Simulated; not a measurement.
# La on Cu(111): change of the work function, part 2 of 5

Wanted: Δφ(θ) for La/Cu(111), starting from the fcc site.

Plane-wave DFT, PBE, built-in PAW (the session's first sound run).

So far, work function, upper face (eV): step 2 (the clean slab) 4.82.

## 3. The covered slab, k-mesh 5×5×1, coverage 0.111 ML

System of this step: La/Cu(111). The cell holds 37 atoms: 36 Cu and 1 La. Cell: a = 7.658 Å, b = 7.658 Å, c = 27.503 Å, α = 90.0°, β = 90.0°, γ = 60.0°. Vacuum lies along c.

The clean slab as it ended is repeated in the plane and the adsorbate is set on one face; the cell's size fixes the coverage, and the k-mesh shrinks with it to keep the sampling density about even. Adsorbate and upper layers relax, since the dipole depends on the height.

Input file input.yaml:

```yaml
crystal:
  lattice:
    - [7.6579664403, 1.0e-10, 0.0]
    - [3.8289832201, 6.6319934787, 0.0]
    - [0.0, 0.0, 27.5029371546]
  atoms:
    - { symbol: Cu, position: [0.0, 0.0, 0.3272377764] }
    - { symbol: Cu, position: [0.1111111111, 0.1111111111, 0.4030200269] }
    - { symbol: Cu, position: [0.2222222222, 0.2222222222, 0.4791985682] }
    - { symbol: Cu, position: [0.0, 0.0, 0.5549542473] }
    - { symbol: Cu, position: [0.0, 0.3333333333, 0.3272377764] }
    - { symbol: Cu, position: [0.1111111111, 0.4444444444, 0.4030200269] }
    - { symbol: Cu, position: [0.2222222222, 0.5555555556, 0.4791985682] }
    - { symbol: Cu, position: [0.0, 0.3333333333, 0.5549542473] }
    - { symbol: Cu, position: [0.0, 0.6666666667, 0.3272377764] }
    - { symbol: Cu, position: [0.1111111111, 0.7777777778, 0.4030200269] }
    - { symbol: Cu, position: [0.2222222222, 0.8888888889, 0.4791985682] }
    - { symbol: Cu, position: [0.0, 0.6666666667, 0.5549542473] }
    - { symbol: Cu, position: [0.3333333333, 0.0, 0.3272377764] }
    - { symbol: Cu, position: [0.4444444444, 0.1111111111, 0.4030200269] }
    - { symbol: Cu, position: [0.5555555556, 0.2222222222, 0.4791985682] }
    - { symbol: Cu, position: [0.3333333333, 0.0, 0.5549542473] }
    - { symbol: Cu, position: [0.3333333333, 0.3333333333, 0.3272377764] }
    - { symbol: Cu, position: [0.4444444444, 0.4444444444, 0.4030200269] }
    - { symbol: Cu, position: [0.5555555556, 0.5555555556, 0.4791985682] }
    - { symbol: Cu, position: [0.3333333333, 0.3333333333, 0.5549542473] }
    - { symbol: Cu, position: [0.3333333333, 0.6666666667, 0.3272377764] }
    - { symbol: Cu, position: [0.4444444444, 0.7777777778, 0.4030200269] }
    - { symbol: Cu, position: [0.5555555556, 0.8888888889, 0.4791985682] }
    - { symbol: Cu, position: [0.3333333333, 0.6666666667, 0.5549542473] }
    - { symbol: Cu, position: [0.6666666667, 0.0, 0.3272377764] }
    - { symbol: Cu, position: [0.7777777778, 0.1111111111, 0.4030200269] }
    - { symbol: Cu, position: [0.8888888889, 0.2222222222, 0.4791985682] }
    - { symbol: Cu, position: [0.6666666667, 0.0, 0.5549542473] }
    - { symbol: Cu, position: [0.6666666667, 0.3333333333, 0.3272377764] }
    - { symbol: Cu, position: [0.7777777778, 0.4444444444, 0.4030200269] }
    - { symbol: Cu, position: [0.8888888889, 0.5555555556, 0.4791985682] }
    - { symbol: Cu, position: [0.6666666667, 0.3333333333, 0.5549542473] }
    - { symbol: Cu, position: [0.6666666667, 0.6666666667, 0.3272377764] }
    - { symbol: Cu, position: [0.7777777778, 0.7777777778, 0.4030200269] }
    - { symbol: Cu, position: [0.8888888889, 0.8888888889, 0.4791985682] }
    - { symbol: Cu, position: [0.6666666667, 0.6666666667, 0.5549542473] }
    - { symbol: La, position: [0.1111111111, 0.1111111111, 0.6727622236] }
kpoints:
  mp_grid: { grid: [5, 5, 1] }
hamiltonian:
  xc: pbe
scf:
  occupations: { method: fermi_dirac, width: 0.1 }
  convergence: { dr2_threshold: 1.0e-08 }
efield:
  axis: 3
  dipole_correction: true
  ramp_position: 0.97
  ramp_width: 0.06
relax:
  f_tol: 0.02
  max_steps: 60
  constraints:
    - { sites: [0, 1, 4, 5, 8, 9, 12, 13, 16, 17, 20, 21, 24, 25, 28, 29, 32, 33] }
output:
  bader: true
  write_potential: true
  write_density: true
  volumetric_format: npy
```

On the command line:

```
$ dft run input.yaml --threads 4 --pin off --max-ram 12288MiB --backend cpu --events-out ev --progress --plain --runs-dir out
```

Numbers of over 12 decimals in the logs are rounded to 6 here.

What it wrote:

```text
[...]
Crystal: 37 atoms, lattice volume = 1396.808 Å³
Basis set: ecut = 420 eV, 27253 PW (Γ), exchange–correlation on 108×108×384 points (8 copies of the dense FFT grid, shifted against one another)
Bands: 417, of which v1, the nominal top of the filled ones, is band 348 counted from 1 (347 counted from 0)
Symmetry: 6 space group operations
[...]
k-points: 5 of 25 (time reversal used)
[...]
SCF iter   1: F=—  HF=-244747.799619 eV  |F-HF|=—  |Δ(HF+E_count)|=         —  Δρ=5.15e-2  dr2=1.94e2  ethr=1.77e-3  p=0.910 e·Å  D=1.18e-1 V/Å  ΔV_dip=-3.24 eV  dr2_dipole=7.03e1  V_vac-E_F(+/−)=1.92/5.16 eV  ⟨swp⟩=6.4  Hψ=8359  notcnv=0  defer=116
[...]
SCF iter  17: F=-244746.511807 eV  HF=-244746.511807 eV  |F-HF|=7.28e-8  |Δ(HF+E_count)|=   5.80e-8  Δρ=5.38e-7  dr2=7.71e-9  ethr=1.44e-12  p=0.640 e·Å  D=8.29e-2 V/Å  ΔV_dip=-2.28 eV  dr2_dipole=1.29e-10  V_vac-E_F(+/−)=2.54/4.83 eV  ⟨swp⟩=7.4  Hψ=14879  notcnv=0
SCF 1 converged in 17 iterations: F = -244746.511807 eV  dr2 = 7.71e-9
[...]
relax step   1: F+E_penalty+E_count = -244746.51180672 eV  Δ(F+E_penalty+E_count) = +0.000e0 eV  max|allowed force component| = 2.273e0 eV/Å  Δτ_max = 0.0000 Å  (17 SCF iters, accepted)
[...]
SCF iter  15: F=-244747.004195 eV  HF=-244747.004195 eV  |F-HF|=2.71e-9  |Δ(HF+E_count)|=   2.74e-9  Δρ=6.10e-7  dr2=4.91e-9  ethr=1.44e-12  p=0.675 e·Å  D=8.75e-2 V/Å  ΔV_dip=-2.41 eV  dr2_dipole=2.12e-10  V_vac-E_F(+/−)=2.43/4.83 eV  ⟨swp⟩=7.2  Hψ=14305  notcnv=0
SCF 2 converged in 15 iterations: F = -244747.004195 eV  dr2 = 4.91e-9
[...]
relax step   2: F+E_penalty+E_count = -244747.00419483 eV  Δ(F+E_penalty+E_count) = -4.924e-1 eV  max|allowed force component| = 2.416e0 eV/Å  Δτ_max = 0.1949 Å  (15 SCF iters, accepted)
SCF iter   1: F=—  HF=-244747.544100 eV  |F-HF|=—  |Δ(HF+E_count)|=         —  Δρ=2.37e-3  dr2=1.31e-1  ethr=2.06e-4  p=0.675 e·Å  D=8.75e-2 V/Å  ΔV_dip=-2.41 eV  dr2_dipole=2.29e-2  V_vac-E_F(+/−)=2.43/4.84 eV  ⟨swp⟩=5.6  Hψ=4837  notcnv=0  defer=170
[...]
SCF iter  15: F=-244747.526072 eV  HF=-244747.526072 eV  |F-HF|=7.31e-9  |Δ(HF+E_count)|=   1.31e-8  Δρ=2.87e-7  dr2=1.33e-9  ethr=1.44e-12  p=0.711 e·Å  D=9.21e-2 V/Å  ΔV_dip=-2.53 eV  dr2_dipole=2.70e-11  V_vac-E_F(+/−)=2.30/4.84 eV  ⟨swp⟩=9.2  Hψ=13863  notcnv=0
SCF 3 converged in 15 iterations: F = -244747.526072 eV  dr2 = 1.33e-9
relax step   3: F+E_penalty+E_count = -244747.52607199 eV  Δ(F+E_penalty+E_count) = -5.219e-1 eV  max|allowed force component| = 2.348e0 eV/Å  Δτ_max = 0.1943 Å  (15 SCF iters, accepted)
[...]
relax step   4: F+E_penalty+E_count = -244747.98596289 eV  Δ(F+E_penalty+E_count) = -4.599e-1 eV  max|allowed force component| = 1.907e0 eV/Å  Δτ_max = 0.1957 Å  (14 SCF iters, accepted)
[...]
relax step   5: F+E_penalty+E_count = -244748.29589433 eV  Δ(F+E_penalty+E_count) = -3.099e-1 eV  max|allowed force component| = 9.858e-1 eV/Å  Δτ_max = 0.1969 Å  (14 SCF iters, accepted)
[...]
relax step   6: F+E_penalty+E_count = -244748.45884224 eV  Δ(F+E_penalty+E_count) = -1.629e-1 eV  max|allowed force component| = 4.905e-1 eV/Å  Δτ_max = 0.2000 Å  (14 SCF iters, accepted)
[...]
relax step   7: F+E_penalty+E_count = -244748.48640999 eV  Δ(F+E_penalty+E_count) = -2.757e-2 eV  max|allowed force component| = 3.698e-1 eV/Å  Δτ_max = 0.1252 Å  (13 SCF iters, accepted)
[...]
relax step   8: F+E_penalty+E_count = -244748.49473009 eV  Δ(F+E_penalty+E_count) = -8.320e-3 eV  max|allowed force component| = 4.050e-2 eV/Å  Δτ_max = 0.0371 Å  (11 SCF iters, accepted)
SCF iter   1: F=—  HF=-244748.495381 eV  |F-HF|=—  |Δ(HF+E_count)|=         —  Δρ=3.77e-4  dr2=1.20e-3  ethr=3.42e-6  p=0.735 e·Å  D=9.52e-2 V/Å  ΔV_dip=-2.62 eV  dr2_dipole=7.89e-5  V_vac-E_F(+/−)=2.23/4.85 eV  ⟨swp⟩=2.2  Hψ=3607  notcnv=0  defer=179
[...]
SCF iter   9: F=-244748.495381 eV  HF=-244748.495381 eV  |F-HF|=2.58e-8  |Δ(HF+E_count)|=   1.42e-8  Δρ=7.94e-7  dr2=7.25e-9  ethr=1.44e-12  p=0.735 e·Å  D=9.52e-2 V/Å  ΔV_dip=-2.62 eV  dr2_dipole=5.41e-10  V_vac-E_F(+/−)=2.23/4.85 eV  ⟨swp⟩=7.4  Hψ=14947  notcnv=0
SCF 9 converged in 9 iterations: F = -244748.495381 eV  dr2 = 7.25e-9
relax step   9: F+E_penalty+E_count = -244748.49538104 eV  Δ(F+E_penalty+E_count) = -6.509e-4 eV  max|allowed force component| = 3.636e-3 eV/Å  Δτ_max = 0.0075 Å  (9 SCF iters, accepted)
NSCF: frozen V_eff on 5 k-points
[...]
SCF converged after 9 iterations
Free energy (F): -244748.495381 eV
[...]
Internal energy: -244748.033608 eV  (E = F + TS)
E sigma→0 (E₀):  -244748.264494 eV
Entropy (-TS):   -0.461773 eV (-12.480 meV/atom)
Fermi energy:    3.118189 eV
Dipole field:    D = 0.095197 V/Å  (p = 0.734852 e·Å, saw-weighted, corrected)
Work function:   Φ+ = 2.2332 eV   Φ− = 4.8514 eV
[...]
--- Forces (eV/Å), atoms counted from 1 ---
  atom   1  Cu     0.00122577     0.00070770    -0.01684974
  atom   2  Cu    -0.00000000     0.00000000    -0.09400462
  atom   3  Cu    -0.00077595    -0.00044799    -0.00149237
  atom   4  Cu     0.00314846     0.00181776     0.00007281
  atom   5  Cu     0.00000000    -0.00141540    -0.01684974
  atom   6  Cu     0.03681854     0.03715625     0.02562083
  atom   7  Cu    -0.00074273     0.00042881     0.00109767
  atom   8  Cu     0.00000000    -0.00363553     0.00007281
  atom   9  Cu    -0.00773481     0.00446569    -0.00378942
  atom  10  Cu    -0.01376899    -0.05046391     0.02562083
  atom  11  Cu    -0.00000000     0.00089599    -0.00149237
  atom  12  Cu    -0.00020995     0.00012122    -0.00086067
  atom  13  Cu    -0.00122577     0.00070770    -0.01684974
  atom  14  Cu     0.05058752     0.01330766     0.02562083
  atom  15  Cu     0.00000000    -0.00085763     0.00109767
  atom  16  Cu    -0.00314846     0.00181776     0.00007281
  atom  17  Cu    -0.00172383    -0.00099525     0.01142785
  atom  18  Cu    -0.00000000    -0.00000000     0.14180468
  atom  19  Cu     0.00074273     0.00042881     0.00109767
  atom  20  Cu     0.00071222     0.00041120     0.00006582
  atom  21  Cu    -0.00000000     0.00199051     0.01142785
  atom  22  Cu     0.01376899    -0.05046391     0.02562083
  atom  23  Cu     0.00025291    -0.00014602     0.00194079
  atom  24  Cu     0.00000000    -0.00082240     0.00006582
  atom  25  Cu     0.00000000    -0.00893139    -0.00378942
  atom  26  Cu    -0.05058752     0.01330766     0.02562083
  atom  27  Cu     0.00077595    -0.00044799    -0.00149237
  atom  28  Cu     0.00000000    -0.00024243    -0.00086067
  atom  29  Cu     0.00172383    -0.00099525     0.01142785
  atom  30  Cu    -0.03681854     0.03715625     0.02562083
  atom  31  Cu    -0.00000000     0.00029204     0.00194079
  atom  32  Cu    -0.00071222     0.00041120     0.00006582
  atom  33  Cu     0.00773481     0.00446569    -0.00378942
  atom  34  Cu     0.00000000     0.00000000    -0.17569047
  atom  35  Cu    -0.00025291    -0.00014602     0.00194079
  atom  36  Cu     0.00020995     0.00012122    -0.00086067
  atom  37  La     0.00000000     0.00000000    -0.00080585
  max |Σ_I F_I| component: 1.33e-4 eV/Å
--- Band table (eV; the first three rows and the last of 5) ---
  k-point 0: bands = [... 344 lower, 2.4101, 2.4101, 2.5671, 2.5823, 2.5823, 2.6061, 2.6763, 3.8162, ... 65 higher]
  k-point 1: bands = [... 344 lower, 2.1336, 2.3183, 2.3936, 2.9489, 3.0166, 3.0393, 3.3669, 3.6701, ... 65 higher]
  k-point 2: bands = [... 344 lower, 2.8748, 2.8779, 3.0780, 3.2980, 3.5013, 3.5065, 3.6630, 3.7182, ... 65 higher]
  k-point 4: bands = [... 344 lower, 2.9382, 3.0015, 3.1062, 3.3605, 3.4369, 3.4772, 3.7130, 3.7381, ... 65 higher]
--- Relaxed structure (9 steps of the walk, 9 accepted, 0 SCFs on fresh bases) ---
  F+E_penalty+E_count = -244748.49538104 eV   max|allowed force component| = 3.636e-3 eV/Å
  atoms:
    - { symbol: Cu, position: [1.1111113280699722e-11, 1.111111328069972e-11, 0.3272377764] }
    - { symbol: Cu, position: [0.111111, 0.111111, 0.4030200269] }
    - { symbol: Cu, position: [0.222854, 0.222854, 0.478292] }
    - { symbol: Cu, position: [-0.00412346, -0.00412346, 0.552672] }
    - { symbol: Cu, position: [1.1111167541599798e-11, 0.333333, 0.3272377764] }
    - { symbol: Cu, position: [0.111111, 0.444444, 0.4030200269] }
    - { symbol: Cu, position: [0.222895, 0.555219, 0.480862] }
    - { symbol: Cu, position: [-0.00412346, 0.341580, 0.552672] }
    - { symbol: Cu, position: [-2.2222168549745902e-11, 0.666667, 0.3272377764] }
    - { symbol: Cu, position: [0.111111, 0.777778, 0.4030200269] }
    - { symbol: Cu, position: [0.222854, 0.887625, 0.478292] }
    - { symbol: Cu, position: [-2.8359392319710075e-5, 0.666681, 0.557819] }
    - { symbol: Cu, position: [0.333333, 1.1111113280699718e-11, 0.3272377764] }
    - { symbol: Cu, position: [0.444444, 0.111111, 0.4030200269] }
    - { symbol: Cu, position: [0.555219, 0.222895, 0.480862] }
    - { symbol: Cu, position: [0.341580, -0.00412346, 0.552672] }
    - { symbol: Cu, position: [0.333333, 0.333333, 0.3272377764] }
    - { symbol: Cu, position: [0.444444, 0.444444, 0.4030200269] }
    - { symbol: Cu, position: [0.555219, 0.555219, 0.480862] }
    - { symbol: Cu, position: [0.331782, 0.331782, 0.558832] }
    - { symbol: Cu, position: [0.333333, 0.666667, 0.3272377764] }
    - { symbol: Cu, position: [0.444444, 0.777778, 0.4030200269] }
    - { symbol: Cu, position: [0.558971, 0.887181, 0.478522] }
    - { symbol: Cu, position: [0.331782, 0.669769, 0.558832] }
    - { symbol: Cu, position: [0.666667, -2.2222204306928902e-11, 0.3272377764] }
    - { symbol: Cu, position: [0.777778, 0.111111, 0.4030200269] }
    - { symbol: Cu, position: [0.887625, 0.222854, 0.478292] }
    - { symbol: Cu, position: [0.666681, -2.835939231985852e-5, 0.557819] }
    - { symbol: Cu, position: [0.666667, 0.333333, 0.3272377764] }
    - { symbol: Cu, position: [0.777778, 0.444444, 0.4030200269] }
    - { symbol: Cu, position: [0.887181, 0.558971, 0.478522] }
    - { symbol: Cu, position: [0.669769, 0.331782, 0.558832] }
    - { symbol: Cu, position: [0.666667, 0.666667, 0.3272377764] }
    - { symbol: Cu, position: [0.777778, 0.777778, 0.4030200269] }
    - { symbol: Cu, position: [0.887181, 0.887181, 0.478522] }
    - { symbol: Cu, position: [0.666681, 0.666681, 0.557819] }
    - { symbol: La, position: [0.111111, 0.111111, 0.633920] }
--- Bader charges: 37 sites ---
  site symbol  charge [e]  shift [e]
     0     Cu     -0.0234     0.0002
     1     Cu      0.0226     0.0002
     2     Cu      0.0079     0.0001
     3     Cu     -0.2606     0.0000
     4     Cu     -0.0234     0.0002
     5     Cu      0.0250     0.0002
     6     Cu      0.0216     0.0001
     7     Cu     -0.2606     0.0000
     8     Cu     -0.0244     0.0002
     9     Cu      0.0250     0.0002
    10     Cu      0.0079     0.0001
    11     Cu     -0.0548     0.0001
    12     Cu     -0.0234     0.0002
    13     Cu      0.0250     0.0002
    14     Cu      0.0217     0.0001
    15     Cu     -0.2606     0.0000
    16     Cu     -0.0218     0.0001
    17     Cu      0.0260     0.0002
    18     Cu      0.0216     0.0001
    19     Cu     -0.1073     0.0001
    20     Cu     -0.0218     0.0001
    21     Cu      0.0250     0.0002
    22     Cu      0.0028     0.0001
    23     Cu     -0.1073     0.0001
    24     Cu     -0.0244     0.0002
    25     Cu      0.0250     0.0002
    26     Cu      0.0078     0.0001
    27     Cu     -0.0548     0.0001
    28     Cu     -0.0218     0.0001
    29     Cu      0.0250     0.0002
    30     Cu      0.0028     0.0001
    31     Cu     -0.1073     0.0001
    32     Cu     -0.0244     0.0002
    33     Cu      0.0131     0.0001
    34     Cu      0.0028     0.0001
    35     Cu     -0.0548     0.0001
    36     La      1.1685     0.0007
  estimated error of the sums over rays = 3.3e-4 e
```

Run time: 35 min. Hardware: 4 threads of Arm Neoverse V1, shared host; peak memory 8.5 GiB.

Step by step:

| step | energy less that of the first step (eV) | largest force component (eV/Å) |
| --- | --- | --- |
| 1 | 0.0000 | 2.2729 |
| 2 | -0.4924 | 2.4160 |
| 3 | -1.0143 | 2.3481 |
| 4 | -1.4742 | 1.9074 |
| 5 | -1.7841 | 0.9858 |
| 6 | -1.9470 | 0.4904 |
| 7 | -1.9746 | 0.3698 |
| 8 | -1.9829 | 0.0405 |
| 9 | -1.9836 | 0.0036 |

The run keeps the 6 symmetry operations that it works with, so distortions that break them were not tested.

The atoms that moved most (Å):

| atom | dx | dy | dz | length |
| --- | --- | --- | --- | --- |
| La37 | 0.000 | 0.000 | -1.068 | 1.068 |
| Cu20 | -0.018 | -0.010 | 0.107 | 0.109 |
| Cu32 | 0.018 | -0.010 | 0.107 | 0.109 |
| Cu24 | 0.000 | 0.021 | 0.107 | 0.109 |
| Cu8 | 0.000 | 0.055 | -0.063 | 0.083 |
| Cu4 | -0.047 | -0.027 | -0.063 | 0.083 |
| Cu16 | 0.047 | -0.027 | -0.063 | 0.083 |
| Cu28 | 0.000 | 0.000 | 0.079 | 0.079 |

The relaxed structure:

```cif
data_structure
_symmetry_space_group_name_H-M 'P 1'
_symmetry_Int_Tables_number 1
_cell_length_a 7.6580
_cell_length_b 7.6580
_cell_length_c 27.5029
_cell_angle_alpha 90.000
_cell_angle_beta 90.000
_cell_angle_gamma 60.000
_cell_volume 1396.81
loop_
_atom_site_label
_atom_site_type_symbol
_atom_site_fract_x
_atom_site_fract_y
_atom_site_fract_z
_atom_site_occupancy
Cu1 Cu 0.00000 0.00000 0.32724 1
Cu2 Cu 0.11111 0.11111 0.40302 1
Cu3 Cu 0.22285 0.22285 0.47829 1
Cu4 Cu 0.99588 0.99588 0.55267 1
Cu5 Cu 0.00000 0.33333 0.32724 1
Cu6 Cu 0.11111 0.44444 0.40302 1
Cu7 Cu 0.22289 0.55522 0.48086 1
Cu8 Cu 0.99588 0.34158 0.55267 1
Cu9 Cu 0.00000 0.66667 0.32724 1
Cu10 Cu 0.11111 0.77778 0.40302 1
Cu11 Cu 0.22285 0.88762 0.47829 1
Cu12 Cu 0.99997 0.66668 0.55782 1
Cu13 Cu 0.33333 0.00000 0.32724 1
Cu14 Cu 0.44444 0.11111 0.40302 1
Cu15 Cu 0.55522 0.22289 0.48086 1
Cu16 Cu 0.34158 0.99588 0.55267 1
Cu17 Cu 0.33333 0.33333 0.32724 1
Cu18 Cu 0.44444 0.44444 0.40302 1
Cu19 Cu 0.55522 0.55522 0.48086 1
Cu20 Cu 0.33178 0.33178 0.55883 1
Cu21 Cu 0.33333 0.66667 0.32724 1
Cu22 Cu 0.44444 0.77778 0.40302 1
Cu23 Cu 0.55897 0.88718 0.47852 1
Cu24 Cu 0.33178 0.66977 0.55883 1
Cu25 Cu 0.66667 0.00000 0.32724 1
Cu26 Cu 0.77778 0.11111 0.40302 1
Cu27 Cu 0.88762 0.22285 0.47829 1
Cu28 Cu 0.66668 0.99997 0.55782 1
Cu29 Cu 0.66667 0.33333 0.32724 1
Cu30 Cu 0.77778 0.44444 0.40302 1
Cu31 Cu 0.88718 0.55897 0.47852 1
Cu32 Cu 0.66977 0.33178 0.55883 1
Cu33 Cu 0.66667 0.66667 0.32724 1
Cu34 Cu 0.77778 0.77778 0.40302 1
Cu35 Cu 0.88718 0.88718 0.47852 1
Cu36 Cu 0.66668 0.66668 0.55782 1
La37 La 0.11111 0.11111 0.63392 1
```

Numbers from this step:

```
energy at zero smearing        : -244748.2645 eV
work function, upper face      : 2.233 eV
work function, lower face      : 4.851 eV
dipole along the normal        : 0.7349 e·Å
step between the vacuum levels : -2.618 eV
```

Running mean over 2.084 Å of the planar mean; the ramp of the sawtooth is left out. Table of electron's electrostatic potential energy less the Fermi level by z:

z (Å), electron's electrostatic potential energy less the Fermi level (eV) and a bar from the least value:
```
      3.5       4.85 ##############################
      4.0       4.85 ##############################
      4.5       4.85 ##############################
      5.0       4.85 ##############################
      5.5       4.84 ##############################
      6.0       4.80 ##############################
      6.5       4.66 ##############################
      7.0       4.17 #############################
      7.5       2.07 ########################
      8.0      -2.67 #############
      8.5      -7.02 ####
      9.0      -8.46 #
      9.5      -8.67 
     10.0      -8.73 
     10.5      -8.79 
     11.0      -8.82 
     11.5      -8.79 
     12.0      -8.72 
     12.5      -8.74 
     13.0      -8.82 
     13.5      -8.77 
     14.0      -8.50 #
     14.5      -8.43 #
     15.0      -8.61 
     15.5      -8.46 #
     16.0      -6.61 #####
     16.5      -2.85 #############
     17.0      -0.24 ###################
     17.5       0.14 ####################
     18.0       0.32 ####################
     18.5       0.86 #####################
     19.0       1.52 #######################
     19.5       1.96 ########################
     20.0       2.12 ########################
     20.5       2.18 ########################
     21.0       2.21 ########################
     21.5       2.22 ########################
     22.0       2.23 ########################
     22.5       2.23 ########################
     23.0       2.23 ########################
     23.5       2.23 ########################
     24.0       2.23 ########################
```

The relaxation took 9 steps and lowered the energy by 2.0 eV; the largest force on the free atoms ends at 0.0036 eV/Å.

The covered face has 2.23 eV, -2.59 eV against the clean one; the bare back face has moved by +0.03 eV, a measure of how thin the slab is.

(Continued in part 3 of 5.)

[Logs are printed without paths, hosts, clocks, repeated set-up lines and the standing remarks that a program may print on its own settings, such as how far it seeks lower states.]

[Hosts, paths, dates, database ids (printed as entryN), source tags and the programs' standing remarks are cut or masked in the printed files.]

[Maps of the electrostatic potential energy from the program leave out the sawtooth potential of an applied field or a dipole correction, so their vacuum need not be flat; planar profiles and work functions include it.]
